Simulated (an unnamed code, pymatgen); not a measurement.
# Li2Cu, a series: strain component yz (engineering shear)

```cif
data_sample
_cell_length_a 6.21998
_cell_length_b 6.21998
_cell_length_c 4.95105
_cell_angle_alpha 90.0000
_cell_angle_beta 90.0000
_cell_angle_gamma 90.0000
_space_group_name_H-M_alt 'I4/mcm'
_space_group_IT_number 140
loop_
_space_group_symop_operation_xyz
  'x,y,z'
  '-x,-y,-z'
  '-y,x,z'
  'y,-x,-z'
  '-x,-y,z'
  'x,y,-z'
  'y,-x,z'
  '-y,x,-z'
  'x,-y,-z+1/2'
  '-x,y,z+1/2'
  '-y,-x,-z+1/2'
  'y,x,z+1/2'
  '-x,y,-z+1/2'
  'x,-y,z+1/2'
  'y,x,-z+1/2'
  '-y,-x,z+1/2'
  'x+1/2,y+1/2,z+1/2'
  '-x+1/2,-y+1/2,-z+1/2'
  '-y+1/2,x+1/2,z+1/2'
  'y+1/2,-x+1/2,-z+1/2'
  '-x+1/2,-y+1/2,z+1/2'
  'x+1/2,y+1/2,-z+1/2'
  'y+1/2,-x+1/2,z+1/2'
  '-y+1/2,x+1/2,-z+1/2'
  'x+1/2,-y+1/2,-z'
  '-x+1/2,y+1/2,z'
  '-y+1/2,-x+1/2,-z'
  'y+1/2,x+1/2,z'
  '-x+1/2,y+1/2,-z'
  'x+1/2,-y+1/2,z'
  'y+1/2,x+1/2,-z'
  '-y+1/2,-x+1/2,z'
loop_
_atom_site_label
_atom_site_type_symbol
_atom_site_fract_x
_atom_site_fract_y
_atom_site_fract_z
_atom_site_occupancy
  Cu1 Cu 0.000000 0.000000 0.250000 1
  Li1 Li 0.16689 0.33311 0.000000 1
```

A made-up structure: cell and coordinates come from a PBE relaxation of a made-up starting structure.

Simulated with pymatgen: kinematic powder X-ray diffraction, neutral independent atoms without anomalous dispersion, Lorentz-polarisation factor of an unpolarised beam without monochromator; no thermal factor.

Radiation: Cu Kα (mean) X-rays, λ = 1.54184 Å; lines of intensity 0.1 or more. The frame has x along a, y in the ab plane and z along c*. The series: strain component yz (engineering shear), fractional coordinates held.

Lines within 0.002° are merged and each list is scaled to its strongest, cut at its first lines and, in the strained lists, at 1. Unstrained pattern:

| 2θ (°) | d (Å) | I | hkl |
| --- | --- | --- | --- |
| 20.190 | 4.3982 | 100.0 | 110 |
| 28.705 | 3.1100 | 39.0 | 200 |
| 36.289 | 2.4755 | 8.8 | 002 |
| 37.071 | 2.4251 | 1.1 | 211 |
| 41.043 | 2.1991 | 18.3 | 220 |
| 41.876 | 2.1573 | 34.4 | 112 |
| 46.151 | 1.9669 | 27.5 | 310 |
| 46.910 | 1.9368 | 26.2 | 202 |
| 55.927 | 1.6441 | 11.9 | 222 |
| 59.441 | 1.5550 | 4.5 | 400 |
| 60.079 | 1.5400 | 17.3 | 312 |
| 63.450 | 1.4661 | 3.0 | 330 |
| 64.583 | 1.4431 | 0.2 | 411 |
| 65.797 | 1.4193 | 0.2 | 213 |
| 67.323 | 1.3908 | 7.5 | 420 |
| 71.672 | 1.3168 | 6.6 | 402 |
| 75.344 | 1.2614 | 6.5 | 332 |
| 77.047 | 1.2378 | 1.5 | 004 |
| 78.393 | 1.2198 | 4.0 | 510 |
| 78.956 | 1.2126 | 7.9 | 422 |
| 80.636 | 1.1915 | 3.7 | 114 |
| 84.188 | 1.1500 | 3.1 | 204 |

Strain +0.01: cell a = 6.2200 Å, b = 6.2201 Å, c = 4.9511 Å, α = 89.43°, β = 90.00°, γ = 90.00°; space group C2/c.

| 2θ (°) | I | hkl |
| --- | --- | --- |
| 20.190 | 100.0 | 110 |
| 28.705 | 39.0 | 200, 020 |
| 36.291 | 8.8 | 002 |
| 41.044 | 18.3 | 220 |
| 41.745 | 17.4 | 112 |
| 42.010 | 17.1 | 1 1 -2 |
| 46.151 | 27.5 | 310, 130 |
| 46.669 | 6.7 | 022 |
| 46.911 | 13.1 | 202 |
| 47.154 | 6.4 | 0 2 -2 |
| 55.715 | 6.0 | 222 |
| 56.142 | 5.9 | 2 2 -2 |
| 59.441 | 2.2 | 400 |
| 59.444 | 2.2 | 040 |
| 59.775 | 4.4 | 132 |
| 59.978 | 4.3 | 312 |
| 60.182 | 4.3 | 3 1 -2 |
| 60.387 | 4.3 | 1 3 -2 |
| 63.451 | 3.0 | 330 |
| 67.324 | 7.5 | 420, 240 |
| 71.301 | 1.7 | 042 |
| 71.672 | 3.3 | 402 |
| 72.047 | 1.6 | 0 4 -2 |
| 75.072 | 3.3 | 332 |
| 75.620 | 3.2 | 3 3 -2 |
| 77.050 | 1.5 | 004 |

Strain +0.03: cell a = 6.2200 Å, b = 6.2207 Å, c = 4.9516 Å, α = 88.28°, β = 90.00°, γ = 90.00°; space group C2/c.

```csv
2θ (°),I,hkl
20.193,100.0,110
28.705,19.5,200
28.715,19.5,020
36.302,8.8,002
41.051,18.3,220
41.490,17.7,112
42.285,16.7,1 1 -2
46.152,13.8,310
46.165,13.8,130
46.196,6.9,022
46.920,13.1,202
47.650,6.2,0 2 -2
55.298,6.2,222
56.580,5.7,2 2 -2
59.177,4.5,132
59.441,2.2,400
59.463,2.2,040
59.782,4.4,312
60.395,4.3,3 1 -2
61.015,4.1,1 3 -2
63.462,3.0,330
67.329,3.8,420
67.344,3.8,240
70.577,1.7,042
71.680,3.3,402
72.815,1.6,0 4 -2
```

At strain +0.03, 110 at 20.190° hardly moves; 200 at 28.705° hardly moves; 112 at 41.876° splits into 41.490° (112) and 42.285° (1 1 -2); 310 at 46.151° splits into 46.152° (310) and 46.165° (130). The symmetry falls from I4/mcm to C2/c. A line shifts by Δ(2θ) = −2 tan θ Δd/d, more at high angle for equal Δd/d.

Wall times in the study that this comes from, which may hold more runs than are used here (Li2Cu), all on 4 threads of Arm Neoverse V2, shared host:

| program | run | level | atoms | k-mesh | cutoff | runs | wall time |
| --- | --- | --- | --- | --- | --- | --- | --- |
| pymatgen | X-ray powder pattern | – | – | – | – | 3 | 1.1 s each |
| unnamed code | cell relaxation | PBE, spin-polarised | 6 | 7×7×7 | 420 eV | 1 | 21 s |

[Logs are printed without paths, hosts, clocks, repeated set-up lines and the standing remarks that a program may print on its own settings, such as how far it seeks lower states.]

[A formula made up here can match a known compound.]
